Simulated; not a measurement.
# Li2O (111) on Al(111): work function and capacitance, part 4 of 7

Aim: how a film of Li2O (111) changes the work function of Al(111), and how thick it looks to a field.

Plane-wave DFT, PBE-D3(BJ), built-in PAW.

So far, work function, upper face (eV): step 2 (the bare metal) 4.06; step 3 (25 atoms, units 1) 2.96.

### Step 7. Field on, atoms free, 25 atoms, units 1, field -0.1 V/Å

The opposite sign, again from the field-free geometry; the difference of the two cancels what relaxes without a field.

input.yaml reads:

```yaml
crystal:
  lattice:
    - [5.6583213037, 7.0e-10, 0.0]
    - [-2.8291606525, 4.9002499914, 0.0]
    - [0.0, 0.0, 28.5086761203]
  atoms:
    - { symbol: Al, position: [0.0, 0.0, 0.3156933686] }
    - { symbol: Al, position: [0.0, 0.5, 0.3156933686] }
    - { symbol: Al, position: [0.5, 0.0, 0.3156933686] }
    - { symbol: Al, position: [0.5, 0.5, 0.3156933686] }
    - { symbol: Al, position: [0.3333333333, 0.1666666667, 0.3985149042] }
    - { symbol: Al, position: [0.3333333333, 0.6666666667, 0.3985149042] }
    - { symbol: Al, position: [0.8333333333, 0.1666666667, 0.3985149042] }
    - { symbol: Al, position: [0.8333333333, 0.6666666667, 0.3985149042] }
    - { symbol: Al, position: [0.1666666667, 0.3333333333, 0.4785902966] }
    - { symbol: Al, position: [0.1629161861, 0.8318006242, 0.4778720103] }
    - { symbol: Al, position: [0.6688844381, 0.3370838139, 0.4778720103] }
    - { symbol: Al, position: [0.6681993758, 0.8311155619, 0.4778720103] }
    - { symbol: Al, position: [-0.0051711163, 0.0002053495, 0.561078178] }
    - { symbol: Al, position: [0.0053764658, 0.5051711163, 0.561078178] }
    - { symbol: Al, position: [0.5, 0.0, 0.5543929702] }
    - { symbol: Al, position: [0.4997946505, 0.4946235342, 0.561078178] }
    - { symbol: Li, position: [0.1666666667, 0.3333333333, 0.6501075592] }
    - { symbol: Li, position: [0.5, 0.0, 0.6510348652] }
    - { symbol: Li, position: [0.8333333333, 0.6666666667, 0.6500180403] }
    - { symbol: O, position: [0.1653795454, 0.6655401226, 0.673774778] }
    - { symbol: O, position: [0.5001605771, 0.3346204546, 0.673774778] }
    - { symbol: O, position: [0.8344598774, -0.0001605771, 0.673774778] }
    - { symbol: Li, position: [0.1650960822, -0.0001709525, 0.6945348555] }
    - { symbol: Li, position: [0.5001709525, 0.6652670347, 0.6945348555] }
    - { symbol: Li, position: [0.8347329653, 0.3349039178, 0.6945348555] }
kpoints:
  mp_grid: { grid: [6, 6, 1] }
hamiltonian:
  xc: pbe
  dispersion: d3bj
scf:
  occupations: { method: fermi_dirac, width: 0.1 }
  convergence: { dr2_threshold: 1.0e-10 }
efield:
  axis: 3
  dipole_correction: true
  ramp_position: 0.97
  ramp_width: 0.06
  amplitude: -0.1
relax:
  f_tol: 0.001
  max_steps: 60
  constraints: [{ sites: [0, 1, 2, 3, 4, 5, 6, 7] }]
output:
  write_potential: true
  write_density: true
  volumetric_format: npy
```

Run with:

```bash
dft run input.yaml --threads 4 --pin off --max-ram 8192MiB --backend cpu --events-out ev --progress --plain --runs-dir out
```

Numbers of over 12 decimals in the logs are rounded to 6 here.

The program printed:

```text
[...]
Crystal: 25 atoms, lattice volume = 790.465 Å³
Basis set: ecut = 420 eV, 15479 PW (Γ), exchange–correlation on 80×80×384 points (8 copies of the dense FFT grid, shifted against one another)
Bands: 67, of which v1, the nominal top of the filled ones, is band 42 counted from 1 (41 counted from 0)
Symmetry: 3 space group operations
[...]
k-points: 8 of 36 (time reversal used)
[...]
SCF iter   1: F=—  HF=-11555.635269 eV  |F-HF|=—  |Δ(HF+E_count)|=         —  Δρ=5.72e-2  dr2=7.09e1  ethr=3.10e-3  p=-0.216 e·Å  D=-4.93e-2 V/Å  ΔV_dip=1.41 eV  dr2_dipole=1.60e1  V_vac-E_F(+/−)=6.39/7.62 eV  ⟨swp⟩=12.0  Hψ=3350  notcnv=0  defer=18
[...]
SCF iter  16: F=-11541.068886 eV  HF=-11541.068886 eV  |F-HF|=2.00e-11  |Δ(HF+E_count)|=  6.60e-10  Δρ=4.05e-8  dr2=3.98e-11  ethr=1.00e-12  p=-0.042 e·Å  D=-9.52e-3 V/Å  ΔV_dip=0.27 eV  dr2_dipole=1.39e-12  V_vac-E_F(+/−)=2.24/4.60 eV  ⟨swp⟩=9.0  Hψ=2712  notcnv=0
SCF 1 converged in 16 iterations: F = -11541.068886 eV  dr2 = 3.98e-11
[...]
relax step   1: F+E_penalty+E_count = -11541.06888637 eV  Δ(F+E_penalty+E_count) = +0.000e0 eV  max|allowed force component| = 3.714e-2 eV/Å  Δτ_max = 0.0000 Å  (16 SCF iters, accepted)
[...]
SCF iter   9: F=-11541.069210 eV  HF=-11541.069210 eV  |F-HF|=2.73e-11  |Δ(HF+E_count)|=  3.35e-10  Δρ=2.49e-8  dr2=1.07e-11  ethr=1.00e-12  p=-0.048 e·Å  D=-1.09e-2 V/Å  ΔV_dip=0.31 eV  dr2_dipole=1.32e-12  V_vac-E_F(+/−)=2.28/4.60 eV  ⟨swp⟩=7.0  Hψ=2354  notcnv=0
SCF 2 converged in 9 iterations: F = -11541.069210 eV  dr2 = 1.07e-11
[...]
relax step   2: F+E_penalty+E_count = -11541.06921021 eV  Δ(F+E_penalty+E_count) = -3.238e-4 eV  max|allowed force component| = 9.991e-3 eV/Å  Δτ_max = 0.0108 Å  (9 SCF iters, accepted)
SCF iter   1: F=—  HF=-11541.069212 eV  |F-HF|=—  |Δ(HF+E_count)|=         —  Δρ=3.87e-5  dr2=1.41e-4  ethr=2.38e-6  p=-0.048 e·Å  D=-1.09e-2 V/Å  ΔV_dip=0.31 eV  dr2_dipole=4.18e-5  V_vac-E_F(+/−)=2.28/4.60 eV  ⟨swp⟩=3.9  Hψ=1003  notcnv=0  defer=44
[...]
SCF iter   7: F=-11541.069256 eV  HF=-11541.069256 eV  |F-HF|=1.11e-10  |Δ(HF+E_count)|=   3.92e-9  Δρ=6.11e-8  dr2=4.47e-11  ethr=1.00e-12  p=-0.049 e·Å  D=-1.12e-2 V/Å  ΔV_dip=0.32 eV  dr2_dipole=1.17e-12  V_vac-E_F(+/−)=2.29/4.60 eV  ⟨swp⟩=6.4  Hψ=2873  notcnv=0
SCF 3 converged in 7 iterations: F = -11541.069256 eV  dr2 = 4.47e-11
relax step   3: F+E_penalty+E_count = -11541.06925639 eV  Δ(F+E_penalty+E_count) = -4.617e-5 eV  max|allowed force component| = 2.810e-3 eV/Å  Δτ_max = 0.0023 Å  (7 SCF iters, accepted)
[...]
relax step   4: F+E_penalty+E_count = -11541.06925797 eV  Δ(F+E_penalty+E_count) = -1.584e-6 eV  max|allowed force component| = 1.605e-3 eV/Å  Δτ_max = 0.0003 Å  (6 SCF iters, accepted)
SCF iter   1: F=—  HF=-11541.069200 eV  |F-HF|=—  |Δ(HF+E_count)|=         —  Δρ=8.26e-6  dr2=1.25e-6  ethr=2.74e-8  p=-0.049 e·Å  D=-1.12e-2 V/Å  ΔV_dip=0.32 eV  dr2_dipole=1.60e-9  V_vac-E_F(+/−)=2.29/4.60 eV  ⟨swp⟩=2.2  Hψ=927  notcnv=0  defer=45
[...]
SCF iter   5: F=-11541.069259 eV  HF=-11541.069259 eV  |F-HF|=7.64e-11  |Δ(HF+E_count)|=   1.84e-9  Δρ=6.58e-8  dr2=6.19e-11  ethr=1.00e-12  p=-0.049 e·Å  D=-1.12e-2 V/Å  ΔV_dip=0.32 eV  dr2_dipole=6.21e-12  V_vac-E_F(+/−)=2.29/4.60 eV  ⟨swp⟩=8.0  Hψ=2645  notcnv=0
SCF 5 converged in 5 iterations: F = -11541.069259 eV  dr2 = 6.19e-11
relax step   5: F+E_penalty+E_count = -11541.06925875 eV  Δ(F+E_penalty+E_count) = -7.817e-7 eV  max|allowed force component| = 2.414e-4 eV/Å  Δτ_max = 0.0006 Å  (5 SCF iters, accepted)
[...]
SCF converged after 5 iterations
Free energy (F): -11541.069259 eV
[...]
Internal energy: -11540.822601 eV  (E = F + TS)
E sigma→0 (E₀):  -11540.945930 eV
Entropy (-TS):   -0.246658 eV (-9.866 meV/atom)
Fermi energy:    1.080179 eV
Dipole field:    D = -0.011240 V/Å  (p = -0.049101 e·Å, saw-weighted, corrected)
Work function:   not extracted (applied field tilts the vacuum); planar V_es + V_field profile in the machine report
[...]
--- Forces (eV/Å), atoms counted from 1 ---
  atom   1  Al    -0.00445561    -0.00601570     0.11751319
  atom   2  Al    -0.00298194     0.00686652     0.11751319
  atom   3  Al     0.00000000    -0.00000000     0.09922441
  atom   4  Al     0.00743755    -0.00085082     0.11751319
  atom   5  Al     0.00489356     0.00730750    -0.09055082
  atom   6  Al    -0.00877526     0.00058419    -0.09055082
  atom   7  Al     0.00388170    -0.00789170    -0.09055082
  atom   8  Al    -0.00000000    -0.00000000    -0.18009597
  atom   9  Al    -0.00000000     0.00000000    -0.00003228
  atom  10  Al    -0.00003324    -0.00002091     0.00001700
  atom  11  Al    -0.00000149     0.00003924     0.00001700
  atom  12  Al     0.00003473    -0.00001833     0.00001700
  atom  13  Al     0.00002117     0.00000553    -0.00002507
  atom  14  Al    -0.00000580    -0.00002110    -0.00002507
  atom  15  Al     0.00000000     0.00000000    -0.00000887
  atom  16  Al    -0.00001537     0.00001557    -0.00002507
  atom  17  Li    -0.00000000     0.00000000     0.00020213
  atom  18  Li    -0.00000000    -0.00000000    -0.00002563
  atom  19  Li    -0.00000000     0.00000000    -0.00004927
  atom  20  O     -0.00008590     0.00022913     0.00001042
  atom  21  O      0.00024139    -0.00004018     0.00001042
  atom  22  O     -0.00015549    -0.00018896     0.00001042
  atom  23  Li     0.00004997    -0.00002051    -0.00003583
  atom  24  Li    -0.00000722     0.00005353    -0.00003583
  atom  25  Li    -0.00004275    -0.00003302    -0.00003583
  max |Σ_I F_I| component: 1.17e-6 eV/Å
--- Band table (eV; the first three rows and the last of 8) ---
  k-point 0: bands = [... 38 lower, -0.5112, -0.1773, -0.1773, 0.6540, 0.9056, 1.0358, 1.0478, 1.0478, ... 21 higher]
  k-point 1: bands = [... 38 lower, -0.2485, -0.0990, -0.0368, 0.3325, 0.4747, 0.8125, 0.9234, 1.5740, ... 21 higher]
  k-point 2: bands = [... 38 lower, 0.1687, 0.2200, 0.7356, 1.2400, 1.3397, 1.3557, 1.7723, 1.8923, ... 21 higher]
  k-point 7: bands = [... 38 lower, -0.1939, 0.3998, 0.4149, 1.4964, 2.2271, 2.2769, 2.3522, 2.9582, ... 21 higher]
--- Relaxed structure (5 steps of the walk, 5 accepted, 0 SCFs on fresh bases) ---
  F+E_penalty+E_count = -11541.06925875 eV   max|allowed force component| = 2.414e-4 eV/Å
  atoms:
    - { symbol: Al, position: [-3.277470887315468e-17, 2.1272769425247718e-17, 0.315693] }
    - { symbol: Al, position: [-5.551115123125783e-17, 0.500000, 0.315693] }
    - { symbol: Al, position: [0.500000, 2.1272769430094482e-17, 0.315693] }
    - { symbol: Al, position: [0.5, 0.500000, 0.315693] }
    - { symbol: Al, position: [0.333333, 0.166667, 0.398515] }
    - { symbol: Al, position: [0.333333, 0.666667, 0.398515] }
    - { symbol: Al, position: [0.833333, 0.166667, 0.398515] }
    - { symbol: Al, position: [0.833333, 0.666667, 0.398515] }
    - { symbol: Al, position: [0.166667, 0.333333, 0.478582] }
    - { symbol: Al, position: [0.163007, 0.831859, 0.477882] }
    - { symbol: Al, position: [0.668851, 0.336993, 0.477882] }
    - { symbol: Al, position: [0.668141, 0.831149, 0.477882] }
    - { symbol: Al, position: [-0.00493302, 0.000223182, 0.561031] }
    - { symbol: Al, position: [0.0051562, 0.504933, 0.561031] }
    - { symbol: Al, position: [0.500000, 2.1272769430094482e-17, 0.554490] }
    - { symbol: Al, position: [0.499777, 0.494844, 0.561031] }
    - { symbol: Li, position: [0.166667, 0.333333, 0.650312] }
    - { symbol: Li, position: [0.500000, 2.1272769430094482e-17, 0.651301] }
    - { symbol: Li, position: [0.833333, 0.666667, 0.650233] }
    - { symbol: O, position: [0.165487, 0.665640, 0.674172] }
    - { symbol: O, position: [0.500153, 0.334513, 0.674172] }
    - { symbol: O, position: [0.834360, -0.000152862, 0.674172] }
    - { symbol: Li, position: [0.165099, -0.000152181, 0.694729] }
    - { symbol: Li, position: [0.500152, 0.665251, 0.694729] }
    - { symbol: Li, position: [0.834749, 0.334901, 0.694729] }
```

Run time: 1.7 min. Hardware: 4 threads of Arm Neoverse N1, shared host; peak memory 1.5 GiB.

Step by step:

```
step  energy less that of the first step (eV)  largest force component (eV/Å)
   1                                   0.0000                          0.0371
   2                                  -0.0003                          0.0100
   3                                  -0.0004                          0.0028
   4                                  -0.0004                          0.0016
   5                                  -0.0004                          0.0002
```

Forces are held to the 3 operations that the run works with; a distortion that breaks them can't arise in this run.

The atoms that moved most (Å):

```
atom      dx      dy     dz  length
 O20   0.000   0.000  0.011   0.011
 O21   0.000  -0.001  0.011   0.011
 O22  -0.001   0.000  0.011   0.011
Li18   0.000   0.000  0.008   0.008
Li19   0.000   0.000  0.006   0.006
Li17   0.000   0.000  0.006   0.006
Li23   0.000   0.000  0.006   0.006
Li25   0.000   0.000  0.006   0.006
```

Numbers from this step:

| Property | Result |
| --- | --- |
| energy at zero smearing | -11540.9459 eV |
| dipole along the normal | -0.04910 e·Å |

The relaxation took 5 steps and lowered the energy by 3.7e-4 eV; the largest force on the free atoms ends at 2.4e-4 eV/Å.

The dipole is -0.0491 e·Å.

(Part 4 of 7 ends here.)

[Logs are printed without paths, hosts, clocks, repeated set-up lines and the standing remarks that a program may print on its own settings, such as how far it seeks lower states.]

[Hosts, paths, dates, database ids (printed as entryN), source tags and the programs' standing remarks are cut or masked in the printed files.]

[Maps of the electrostatic potential energy from the program leave out the sawtooth potential of an applied field or a dipole correction, so their vacuum need not be flat; planar profiles and work functions include it.]
